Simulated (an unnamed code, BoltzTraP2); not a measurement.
# KTlI2 (invented, alpha-NaFeO2 type): band edges, effective masses and transport

How do electrons and holes move in KTlI2 (invented, alpha-NaFeO2 type)? Find the band edges, their curvature and the transport coefficients against doping.

Program: the unnamed code. Level of theory: DFT LDA, scalar-relativistic, plane waves, PAW. Results are calculated unless marked as measured.

**1. Starting point**

The structure is trigonal, space group R-3m (No. 166). The conventional cell has a = 5.148 Å, b = 5.148 Å, c = 25.219 Å, α = 90.00°, β = 90.00°, γ = 120.00°. K has 6 I at 3.64 Å nearest. Tl has 6 I at 3.64 Å nearest. Nearest to I lie 3 Tl at 3.64 Å and 3 K at 3.64 Å. Farther neighbours and most contacts between anions are not listed.

Coordinates:

```cif
data_structure
_symmetry_space_group_name_H-M 'R-3m:H'
_symmetry_Int_Tables_number 166
_cell_length_a 5.1477
_cell_length_b 5.1477
_cell_length_c 25.2187
_cell_angle_alpha 90.000
_cell_angle_beta 90.000
_cell_angle_gamma 120.000
_cell_volume 578.74
loop_
_atom_site_label
_atom_site_type_symbol
_atom_site_symmetry_multiplicity
_atom_site_Wyckoff_symbol
_atom_site_fract_x
_atom_site_fract_y
_atom_site_fract_z
_atom_site_occupancy
K1 K 3 a 0.00000 0.00000 0.00000 1
Tl1 Tl 3 b 0.66667 0.33333 0.83333 1
I1 I 6 c 0.33333 0.66667 0.91667 1
```

**2. A first look on a coarse mesh**

A cheap first run: it tells metal from semiconductor and sets the mesh and the occupations of what follows.

Input file input.yaml:

```yaml
crystal:
  lattice:
    - [2.573869, 1.486024, 8.40622]
    - [-2.573869, 1.486024, 8.40622]
    - [0.0, -2.972048, 8.40622]
  atoms:
    - { symbol: K, position: [1.0, 0.0, 0.0] }
    - { symbol: Tl, position: [0.5, 0.5, 0.5] }
    - { symbol: I, position: [0.25, 0.25, 0.25] }
    - { symbol: I, position: [0.75, 0.75, 0.75] }
kpoints:
  mp_grid: { grid: [6, 6, 6] }
hamiltonian:
  xc: lda
scf:
  occupations: { method: gaussian, width: 0.1 }
output:
  forces: true
  stress: true
  eigenvalues: true
```

The run is started by

```bash
$ dft run input.yaml --threads 2 --pin off --max-ram 5120MiB --backend cpu --events-out ev --progress --plain --runs-dir out
```

Numbers of over 12 decimals in the logs are rounded to 6 here.

The log of the run:

```text
basis.fft_grid_basis auto: the FFT boxes are laid along the combinations [[1, 0, -1], [0, 1, -1], [0, 0, 1]] of the cell's own vectors, 5.148, 5.148 and 8.916 Å long. The dense box has 36×36×60 points. Along the cell's own vectors, as sized, it would have 60×60×60, 2.78 times as many. Of the 12 symmetry operations that the crystal satisfies within crystal.symmetry.tolerance (time reversal apart; of a slab, those that [...]
Engine: dft, aarch64-unknown-linux-gnu
Pseudopotentials: kind: paw
Pseudopotential: K, paw, valence charge 9, recommended cutoff 420 eV (normal), K.paw
Pseudopotential: Tl, paw, valence charge 13, recommended cutoff 420 eV (normal), Tl.paw
Pseudopotential: I, paw, valence charge 17, recommended cutoff 420 eV (normal), I.paw
Functional definition: SPW92
  exchange = slater_x
  correlation = pw_c
Crystal: 4 atoms, lattice volume = 192.914 Å³
Basis set: ecut = 420 eV, 3785 PW (Γ), FFT grids on a1−a3, a2−a3, a3
Bands: 34, of which v1, the nominal top of the filled ones, is band 28 counted from 1 (27 counted from 0)
Symmetry: 12 space group operations
Space group: R-3m (ITA 166), of the structure as read, at distance tolerance 5.8e-5 Å
k-points: 32 of 216
Non-local potential: K, projectors of the file, l = 0: 3, l = 1: 2, l = 2: 2
Non-local potential: Tl, projectors of the file, l = 0: 2, l = 1: 2, l = 2: 2, l = 3: 1
Non-local potential: I, projectors of the file, l = 0: 2, l = 1: 2, l = 2: 2, l = 3: 2
PAW form: soft (Blöchl's): semilocal exchange-correlation on the pseudo side does not see the compensation charge
PAW frozen core: K, regenerated for the run's functional, and the local potential with it (the file was generated under x = pbe(κ = 0.804, μ = 0.219515), c = pbe(β = 0.066725))
PAW frozen core: Tl, regenerated for the run's functional, and the local potential with it (the file was generated under x = pbe(κ = 0.804, μ = 0.219515), c = pbe(β = 0.066725))
PAW frozen core: I, regenerated for the run's functional, and the local potential with it (the file was generated under x = pbe(κ = 0.804, μ = 0.219515), c = pbe(β = 0.066725))
PAW one-centre angular grid: K, 110 points (default); XC on 64 Gauss nodes
PAW one-centre angular grid: Tl, 590 points (default); XC on 64 Gauss nodes
PAW one-centre angular grid: I, 590 points (default); XC on 64 Gauss nodes
Initial density: superposition of atomic densities (neutral atoms: chi_scale 0, normalization atom), corrected by the library's trained network
Initial wavefunctions: pseudopotential atomic-orbital guess
Functional: x = slater, c = lda
SCF iter   1: F=—  HF=-27358.275575 eV  |F-HF|=—  |Δ(HF+E_count)|=         —  Δρ=3.93e-3  dr2=2.25e-2  ethr=1.77e-3  ⟨swp⟩=9.4  Hψ=5536  notcnv=0
preconditioner: auto → Resta (q_TF=auto, 2.220 Å⁻¹)  ε∞=2.7  [insulator: Δε(μ)=2.771 eV  Ē_g=11.837 eV  σ=0.100 eV  W_gap=1.00  n_scr=28 (ndim 8)  ℏωp=15.6 eV  f_vac=0.169  D(μ)=0.00/eV (n_scr^D=0)  ε∞_Penn≈2.7]
SCF iter   2: F=—  HF=-27358.268703 eV  |F-HF|=—  |Δ(HF+E_count)|=   6.87e-3  Δρ=2.11e-3  dr2=5.56e-3  ethr=4.02e-5  ⟨swp⟩=2.6  Hψ=1931  notcnv=0
SCF iter   3: F=—  HF=-27358.267853 eV  |F-HF|=—  |Δ(HF+E_count)|=   8.50e-4  Δρ=3.80e-4  dr2=2.87e-4  ethr=9.92e-6  ⟨swp⟩=2.9  Hψ=1900  notcnv=0
automatic band count: iteration 3 solves 33 bands in place of 34: the levels show a gap, and the empty bands left out lie too high to hold charge; the band table lists the bands solved (type scf.n_extra_bands for more)
SCF iter   4: F=—  HF=-27358.267772 eV  |F-HF|=—  |Δ(HF+E_count)|=   8.11e-5  Δρ=9.98e-5  dr2=4.24e-5  ethr=5.12e-7  ⟨swp⟩=2.0  Hψ=1933  notcnv=0
SCF iter   5: F=—  HF=-27358.267730 eV  |F-HF|=—  |Δ(HF+E_count)|=   4.15e-5  Δρ=2.97e-5  dr2=1.98e-6  ethr=7.58e-8  ⟨swp⟩=2.0  Hψ=1403  notcnv=0
SCF iter   6: F=—  HF=-27358.267732 eV  |F-HF|=—  |Δ(HF+E_count)|=   2.08e-6  Δρ=7.60e-6  dr2=1.46e-7  ethr=3.54e-9  ⟨swp⟩=2.0  Hψ=1381  notcnv=0
SCF iter   7: F=-27358.267732 eV  HF=-27358.267732 eV  |F-HF|=2.18e-10  |Δ(HF+E_count)|=   1.62e-7  Δρ=2.18e-6  dr2=7.90e-9  ethr=1.79e-10  ⟨swp⟩=8.3  Hψ=4541  notcnv=0
SCF 1 converged in 7 iterations: F = -27358.267732 eV  dr2 = 7.90e-9
  greatest PAW one-centre occupation: 1.000 electrons in one spin orbital (limit 2), on the I atom at site 3 (counted from 0), in its partial waves of l = 2
SCF converged after 7 iterations
Free energy (F): -27358.267732 eV
Harris-Foulkes:  -27358.267732 eV  (|F-HF|=2.18e-10)
Internal energy: -27358.267732 eV  (E = F + TS)
E sigma→0 (E₀):  -27358.267732 eV
Fermi energy:    3.621426 eV
--- Per-component energies (eV) ---
  E_band       = -1027.445549
  E_kinetic    = 961.295555
  E_local      = -6360.120481  (includes V_loc(G=0)·N_el)
  E_nonlocal   = 166.273182
  E_hartree    = 2954.344013
  E_xc         = -614.416534
  E_vxc        = -561.006476  (∫ρ·V_xc dr)
  E_paw        = -19929.171642  (= ΣΔE_a)
  E_vpaw       = -1142.580714  (= ΣTr[D̂ρ^β])
  E_aug_tail   = 0.000130  (compensation charges beyond the density's cutoff)
  E_ewald      = -4538.150323
  E_core_change = 1.678369  (= ΣΔE_core)
  E_smearing   = -0.000000  (= −TS)
  E_closure    = 0.000000  (closes the sum)
  Σ components = -27358.267732   (vs F -27358.267732, Δ=0.00e0)
--- Forces (eV/Å), atoms counted from 1 ---
  atom   1  K      0.00000000    -0.00000000    -0.00000000
  atom   2  Tl     0.00000000     0.00000000    -0.00000000
  atom   3  I     -0.00000000     0.00000000    -0.10234444
  atom   4  I      0.00000000    -0.00000000     0.10234444
  max |Σ_I F_I| component: 1.05e-30 eV/Å
--- Stress (GPa, compression-positive) ---
       -2.372272       0.000000      -0.000000
        0.000000      -2.372272      -0.000000
       -0.000000       0.000000      -2.365695
  P = ⅓ Tr σ = -2.3701 GPa (-23.701 kbar)
--- Band table (eV; the first three rows and the last of 32) ---
  k-point 0: bands = [... 24 lower, 1.6743, 1.7498, 1.7568, 1.7568, 5.3713, 6.5762, 6.5762, 6.8738, ... 1 higher]
  k-point 1: bands = [... 24 lower, 1.5713, 1.7394, 1.7404, 2.0697, 5.7136, 5.9140, 6.6371, 7.7420, ... 1 higher]
  k-point 2: bands = [... 24 lower, 1.4048, 1.5672, 1.6800, 2.0355, 5.7426, 6.4701, 6.7143, 7.8324, ... 1 higher]
  k-point 31: bands = [... 24 lower, 1.6198, 1.8158, 1.8158, 2.2148, 5.0281, 6.5066, 6.5066, 7.9850, ... 1 higher]
```

Run time: 4 s. Hardware: 2 threads of Arm Neoverse V2, shared host; peak memory 0.49 GiB; 7.7 s of CPU time.

This step gave:

| Item | Value |
| --- | --- |
| free energy | -27358.2677 eV |
| pressure | -2.370 GPa |
| energy per atom | -6839.5669 eV |
| volume per atom | 48.23 Å³ |
| VBM k | -0.5, -0.5, -0.5 |
| CBM k | -0.5, -0.5, -0.5 |
| gap on the ground-state mesh | 2.813 eV |
| direct gap on the ground-state mesh | 2.813 eV |

Force by atom:

```tsv
atom	x (eV/Å)	y (eV/Å)	z (eV/Å)	size
K1	0.000	0.000	0.000	0.000
Tl2	0.000	0.000	0.000	0.000
I3	0.000	0.000	-0.102	0.102
I4	0.000	0.000	0.102	0.102
```

The cell starts stretched (-2.4 GPa), and the mesh shows a gap of 2.81 eV.

**3. Relaxing the structure**

Gaps and masses hang on the geometry, which is therefore relaxed at this level first.

input.yaml: that of step 2 with these lines changed.

```diff
@@ -15,3 +15,3 @@
 scf:
-  occupations: { method: gaussian, width: 0.1 }
+  occupations: { method: gaussian, width: 0.02 }
 output:
@@ -20 +20,6 @@
   eigenvalues: true
+relax:
+  adjacent_minimum: "off"
+  f_tol: 0.005
+  max_steps: 80
+  cell: { stress_tol: 0.05 }
```

The log of the run:

```text
[...]
Crystal: 4 atoms, lattice volume = 192.914 Å³
Basis set: ecut = 420 eV, 3785 PW (Γ), FFT grids on a1−a3, a2−a3, a3
Bands: 34, of which v1, the nominal top of the filled ones, is band 28 counted from 1 (27 counted from 0)
Symmetry: 12 space group operations
[...]
k-points: 32 of 216
[...]
SCF iter   1: F=—  HF=-27358.274956 eV  |F-HF|=—  |Δ(HF+E_count)|=         —  Δρ=3.91e-3  dr2=2.23e-2  ethr=1.77e-3  ⟨swp⟩=10.4  Hψ=5510  notcnv=0  defer=1
[...]
SCF iter   7: F=-27358.267732 eV  HF=-27358.267732 eV  |F-HF|=4.90e-9  |Δ(HF+E_count)|=   1.67e-7  Δρ=2.80e-6  dr2=1.26e-8  ethr=1.79e-10  ⟨swp⟩=10.3  Hψ=4760  notcnv=0
SCF 1 converged in 7 iterations: F = -27358.267732 eV  dr2 = 1.26e-8
[...]
relax step   1: F+E_penalty+E_count = -27358.26773228 eV  Δ(F+E_penalty+E_count) = +0.000e0 eV  max|allowed force component| = 1.023e-1 eV/Å  Δτ_max = 0.0000 Å  P = -2.370 GPa  Ω = 192.914 Å³  (7 SCF iters, dr2 threshold 1.00e-7 eV, accepted)
Crystal: 4 atoms, lattice volume = 176.641 Å³
Basis set: ecut = 420 eV, 3477 PW (Γ), FFT grids on a1−a3, a2−a3, a3
[...]
iter 1 solved again at ethr=8.99e-5 eV; its pass at ethr=3.10e-3 eV (dr2=5.04e-2 eV) is discarded
[...]
SCF iter   6: F=-27358.483121 eV  HF=-27358.483121 eV  |F-HF|=1.09e-7  |Δ(HF+E_count)|=   1.03e-6  Δρ=7.93e-6  dr2=1.68e-7  ethr=7.14e-10  ⟨swp⟩=8.2  Hψ=4865  notcnv=0
SCF 2 converged in 6 iterations: F = -27358.483121 eV  dr2 = 1.68e-7
relax step   2: F+E_penalty+E_count = -27358.48312064 eV  Δ(F+E_penalty+E_count) = -2.154e-1 eV  max|allowed force component| = 1.621e-2 eV/Å  Δτ_max = 0.0336 Å  P = -1.667 GPa  Ω = 176.641 Å³  energy of the carried Pulay correction = +1.949e-3 eV  (6 SCF iters, dr2 threshold 4.00e-7 eV, accepted)
Crystal: 4 atoms, lattice volume = 151.605 Å³
Basis set: ecut = 420 eV, 2935 PW (Γ), FFT grids on a1−a3, a2−a3, a3
[...]
SCF iter   6: F=-27358.588117 eV  HF=-27358.588117 eV  |F-HF|=1.39e-7  |Δ(HF+E_count)|=   1.27e-6  Δρ=1.00e-5  dr2=2.14e-7  ethr=7.14e-10  ⟨swp⟩=8.7  Hψ=5007  notcnv=0
SCF 3 converged in 6 iterations: F = -27358.588117 eV  dr2 = 2.14e-7
relax step   3: F+E_penalty+E_count = -27358.58811691 eV  Δ(F+E_penalty+E_count) = -1.050e-1 eV  max|allowed force component| = 3.566e-2 eV/Å  Δτ_max = 0.0510 Å  P = +0.720 GPa  Ω = 151.605 Å³  energy of the carried Pulay correction = +5.614e-3 eV  (6 SCF iters, dr2 threshold 4.00e-7 eV, accepted)
[...]
relax step   4: F+E_penalty+E_count = -27358.59857568 eV  Δ(F+E_penalty+E_count) = -1.046e-2 eV  max|allowed force component| = 3.014e-2 eV/Å  Δτ_max = 0.0385 Å  P = -0.148 GPa  Ω = 158.500 Å³  energy of the carried Pulay correction = +4.509e-3 eV  (6 SCF iters, dr2 threshold 4.00e-7 eV, accepted)
[...]
relax step   5: F+E_penalty+E_count = -27358.59982997 eV  Δ(F+E_penalty+E_count) = -1.254e-3 eV  max|allowed force component| = 8.668e-3 eV/Å  Δτ_max = 0.0185 Å  P = -0.030 GPa  Ω = 157.297 Å³  energy of the carried Pulay correction = +4.696e-3 eV  (5 SCF iters, dr2 threshold 6.37e-8 eV, accepted)
[...]
relax step   6: F+E_penalty+E_count = -27358.59993030 eV  Δ(F+E_penalty+E_count) = -1.003e-4 eV  max|allowed force component| = 8.671e-4 eV/Å  Δτ_max = 0.0035 Å  P = +0.007 GPa  Ω = 157.036 Å³  energy of the carried Pulay correction = +4.737e-3 eV  (5 SCF iters, dr2 threshold 4.70e-9 eV, accepted)
[...]
SCF iter   5: F=-27358.596486 eV  HF=-27358.596486 eV  |F-HF|=2.55e-11  |Δ(HF+E_count)|=  2.26e-10  Δρ=1.34e-7  dr2=3.44e-11  ethr=1.00e-12  ⟨swp⟩=6.3  Hψ=4931  notcnv=0
SCF 7 converged in 5 iterations: F = -27358.596486 eV  dr2 = 3.44e-11
relax step   7: F+E_penalty+E_count = -27358.59648578 eV  Δ(F+E_penalty+E_count) = +3.445e-3 eV  max|allowed force component| = 1.090e-3 eV/Å  Δτ_max = 0.0000 Å  P = -0.010 GPa  Ω = 157.036 Å³  stress off target by 1.99e-2 GPa  SCF on the basis re-selected at this cell (its energy is not comparable with the rows above)  (5 SCF iters)
basis re-selected at this cell: Δ(F+E_penalty+E_count) = +3.445e-3 eV, ΔP = -0.017 GPa vs the last step (what re-selecting the basis moved, of the pressure what is left beyond the Pulay correction that the steps carried, after the strain that the cell walked since its last selection, with what the two solves' SCF thresholds leave and, on support functions, any second-order correction that the steps lacked; it is no m [...]
SCF converged after 5 iterations
Free energy (F): -27358.596486 eV
[...]
Internal energy: -27358.596486 eV  (E = F + TS)
E sigma→0 (E₀):  -27358.596486 eV
Fermi energy:    5.750890 eV
[...]
--- Forces (eV/Å), atoms counted from 1 ---
  atom   1  K     -0.00000000    -0.00000000     0.00000000
  atom   2  Tl     0.00000000    -0.00000000     0.00000000
  atom   3  I      0.00000000     0.00000000     0.00109049
  atom   4  I     -0.00000000    -0.00000000    -0.00109049
  max |Σ_I F_I| component: 4.34e-19 eV/Å
--- Stress (GPa, compression-positive) ---
       -0.019909       0.000000      -0.000000
        0.000000      -0.019909      -0.000000
       -0.000000      -0.000000       0.009684
  P = ⅓ Tr σ = -0.0100 GPa (-0.100 kbar)
--- Band table (eV; the first three rows and the last of 32) ---
  k-point 0: bands = [... 24 lower, 3.4552, 3.4646, 3.4750, 3.4750, 7.3662, 8.7769, 8.7769, 9.5955, ... 2 higher]
  k-point 1: bands = [... 24 lower, 3.1941, 3.4571, 3.4689, 4.1561, 7.8038, 8.1129, 8.8707, 10.0481, ... 2 higher]
  k-point 2: bands = [... 24 lower, 2.9398, 3.2023, 3.4035, 4.1379, 7.8669, 8.8335, 8.9901, 9.7236, ... 2 higher]
  k-point 31: bands = [... 24 lower, 3.2569, 3.5923, 3.5923, 4.4196, 7.0822, 8.6164, 8.6164, 10.1100, ... 2 higher]
--- Relaxed structure (6 steps of the walk, 6 accepted, 1 SCFs on fresh bases) ---
  F+E_penalty+E_count = -27358.59648578 eV   max|allowed force component| = 1.090e-3 eV/Å   (the final SCF, on the basis selected at the relaxed cell)
  cell:  # Å, volume = 157.0356 Å³
    - [2.399852, 1.385555, 7.871160]
    - [-2.399852, 1.385555, 7.871160]
    - [-8.166783564062314e-17, -2.771110, 7.871160]
  atoms:
    - { symbol: K, position: [1.0, -5.551115123125783e-17, 5.551115123125783e-17] }
    - { symbol: Tl, position: [0.5, 0.5, 0.5] }
    - { symbol: I, position: [0.249759, 0.249759, 0.249759] }
    - { symbol: I, position: [0.750241, 0.750241, 0.750241] }
```

Run time: 31 s. Hardware: 2 threads; peak memory 0.53 GiB.

Step by step:

```tsv
step	energy less that of the first step (eV)	largest force component (eV/Å)	pressure (GPa)	volume (Å³)
1	0.0000	0.1023	-2.37	192.91
2	-0.2154	0.0162	-1.67	176.64
3	-0.3204	0.0357	0.72	151.61
4	-0.3308	0.0301	-0.15	158.50
5	-0.3321	0.0087	-0.03	157.30
6	-0.3322	0.0009	0.01	157.04
7*	-0.3288	0.0011	-0.01	157.04
```

Relaxation steps marked * repeat the geometry before them on a plane-wave basis chosen anew for their cell, so energy and pressure can jump there.

Forces are held to the 12 operations that the run works with; a distortion that breaks them can't arise in this run.

```tsv
conventional cell, symmetrised	before	after	change
a (Å)	5.148	4.800	-6.8 %
b (Å)	5.148	4.800	-6.8 %
c (Å)	25.219	23.613	-6.4 %
volume (Å³/atom)	48.23	39.26	-18.6 %
```

Final coordinates:

```xyz
4
Lattice="2.3999 1.3856 7.8712 -2.3999 1.3856 7.8712 0.0000 -2.7711 7.8712" Properties=species:S:1:pos:R:3 pbc="T T T"
K     2.3999    1.3856    7.8712
Tl    0.0000    0.0000   11.8067
I     0.0000    0.0000    5.8977
I     0.0000    0.0000   17.7158
```

Numbers from this step:

* free energy: -27358.5965 eV
* pressure: -0.01004 GPa
* energy per atom: -6839.6491 eV
* volume per atom: 39.26 Å³
* gap on the ground-state mesh: 2.663 eV
* direct gap on the ground-state mesh: 2.663 eV

The relaxation ends with a largest force component of 0.0011 eV/Å and a pressure of -0.01 GPa.

**4. Relaxing the structure**

This relaxation starts from the cell in which the run before ended, with a plane-wave basis chosen for that cell.

input.yaml, the sections that differ from step 3:

```yaml
crystal:
  lattice:
    - [2.3998517204, 1.3855550368, 7.8711603938]
    - [-2.3998517204, 1.3855550368, 7.8711603938]
    - [0.0, -2.7711100736, 7.8711603938]
  atoms:
    - { symbol: K, position: [1.0, 0.0, 0.0] }
    - { symbol: Tl, position: [0.5, 0.5, 0.5] }
    - { symbol: I, position: [0.2497590415, 0.2497590415, 0.2497590415] }
    - { symbol: I, position: [0.7502409585, 0.7502409585, 0.7502409585] }
output:
  forces: true
  stress: true
  eigenvalues: true
  write_density: true
  write_potential: true
  elf: true
  volumetric_format: npy
# kpoints, hamiltonian, scf, relax: as in step 3
```

The log of the run:

```text
[...]
Crystal: 4 atoms, lattice volume = 157.036 Å³
Basis set: ecut = 420 eV, 2997 PW (Γ), FFT grids on a1−a2, a2, −a2+a3
Bands: 34, of which v1, the nominal top of the filled ones, is band 28 counted from 1 (27 counted from 0)
Symmetry: 12 space group operations
[...]
k-points: 32 of 216
[...]
cell:  # Å, volume = 157.0356 Å³
    - [2.399852, 1.385555, 7.8711603938]
    - [-2.399852, 1.385555, 7.8711603938]
    - [0.0, -2.771110, 7.8711603938]
  atoms:
    - { symbol: K, position: [1.0, 5.551115123125783e-17, 0.0] }
    - { symbol: Tl, position: [0.5, 0.5, 0.5] }
    - { symbol: I, position: [0.2497590415, 0.2497590415, 0.2497590415] }
    - { symbol: I, position: [0.750241, 0.750241, 0.750241] }
[key lines of the parts left out:]
SCF converged after 5 iterations
Free energy (F): -27358.596486 eV
Fermi energy:    5.750892 eV
P = ⅓ Tr σ = -0.0100 GPa (-0.100 kbar)
```

Wall time 9 s (2 threads); peak memory 0.48 GiB; 18 s of CPU time.

Little changed from the start: no atom moved by 0.005 Å and no cell edge by 0.1 %.

**5. Tighter thresholds**

The runs that follow take small differences, which need a base closer to rest than an ordinary relaxation gives.

input.yaml, the sections that differ from step 4:

```yaml
scf:
  occupations: { method: fixed }
output:
  forces: true
  stress: true
  eigenvalues: true
relax:
  adjacent_minimum: "off"
  f_tol: 0.001
  max_steps: 60
  cell: { stress_tol: 0.01 }
# crystal, kpoints, hamiltonian: as in step 4
```

The log of the run:

```text
[...]
Crystal: 4 atoms, lattice volume = 157.036 Å³
Basis set: ecut = 420 eV, 2997 PW (Γ), FFT grids on a1−a3, a2−a3, a3
Bands: 34, of which v1, the nominal top of the filled ones, is band 28 counted from 1 (27 counted from 0)
Symmetry: 12 space group operations
[...]
k-points: 32 of 216
[...]
--- Relaxed structure (4 steps of the walk, 4 accepted, 1 SCFs on fresh bases) ---
[...]
cell:  # Å, volume = 156.9020 Å³
    - [2.395316, 1.382936, 7.894273]
    - [-2.395316, 1.382936, 7.894273]
    - [0, -2.765873, 7.894273]
  atoms:
    - { symbol: K, position: [1.0, 0.0, -5.551115123125783e-17] }
    - { symbol: Tl, position: [0.500000, 0.500000, 0.500000] }
    - { symbol: I, position: [0.249789, 0.249789, 0.249789] }
    - { symbol: I, position: [0.750211, 0.750211, 0.750211] }
[key lines of the parts left out:]
SCF converged after 6 iterations
Free energy (F): -27358.596531 eV
Fermi energy:    4.433793 eV
P = ⅓ Tr σ = 0.0038 GPa (0.038 kbar)
```

Wall time 19 s (2 threads); peak memory 0.48 GiB.

The steps of the relaxation:

```tsv
step	energy less that of the first step (eV)	largest force component (eV/Å)	pressure (GPa)	volume (Å³)
1	0.0000	0.0011	-0.01	157.04
2	0.0000	0.0004	0.00	156.98
3	-0.0001	0.0003	0.01	156.87
4	-0.0001	0.0002	0.00	156.90
5*	0.0000	0.0002	0.00	156.90
```

Relaxation steps marked * repeat the geometry before them on a plane-wave basis chosen anew for their cell, so energy and pressure can jump there.

The run keeps the 12 symmetry operations that it works with, so distortions that break them were not tested.

```tsv
conventional cell, symmetrised	before	after	change
a (Å)	4.800	4.791	-0.2 %
b (Å)	4.800	4.791	-0.2 %
c (Å)	23.613	23.683	+0.3 %
volume (Å³/atom)	39.26	39.23	-0.1 %
```

The relaxed structure:

```xyz
4
Lattice="2.3953 1.3829 7.8943 -2.3953 1.3829 7.8943 0.0000 -2.7659 7.8943" Properties=species:S:1:pos:R:3 pbc="T T T"
K     2.3953    1.3829    7.8943
Tl    0.0000    0.0000   11.8414
I     0.0000    0.0000    5.9157
I     0.0000    0.0000   17.7671
```

Numbers from this step:

```yaml
pressure: 0.003753 GPa
volume_per_atom: 39.23 Å³
gap_on_the_ground_state_mesh: 2.666 eV
direct_gap_on_the_ground_state_mesh: 2.666 eV
```

The cell shrank by 0.1 % in volume.

[end of part 1 of 3]

[Launcher and loader lines and one remark on files are left out of these logs.]

[Logs are printed without paths, hosts, clocks, repeated set-up lines and the standing remarks that a program may print on its own settings, such as how far it seeks lower states.]

[Hosts, paths, dates, database ids (printed as entryN), source tags and the programs' standing remarks are cut or masked in the printed files.]
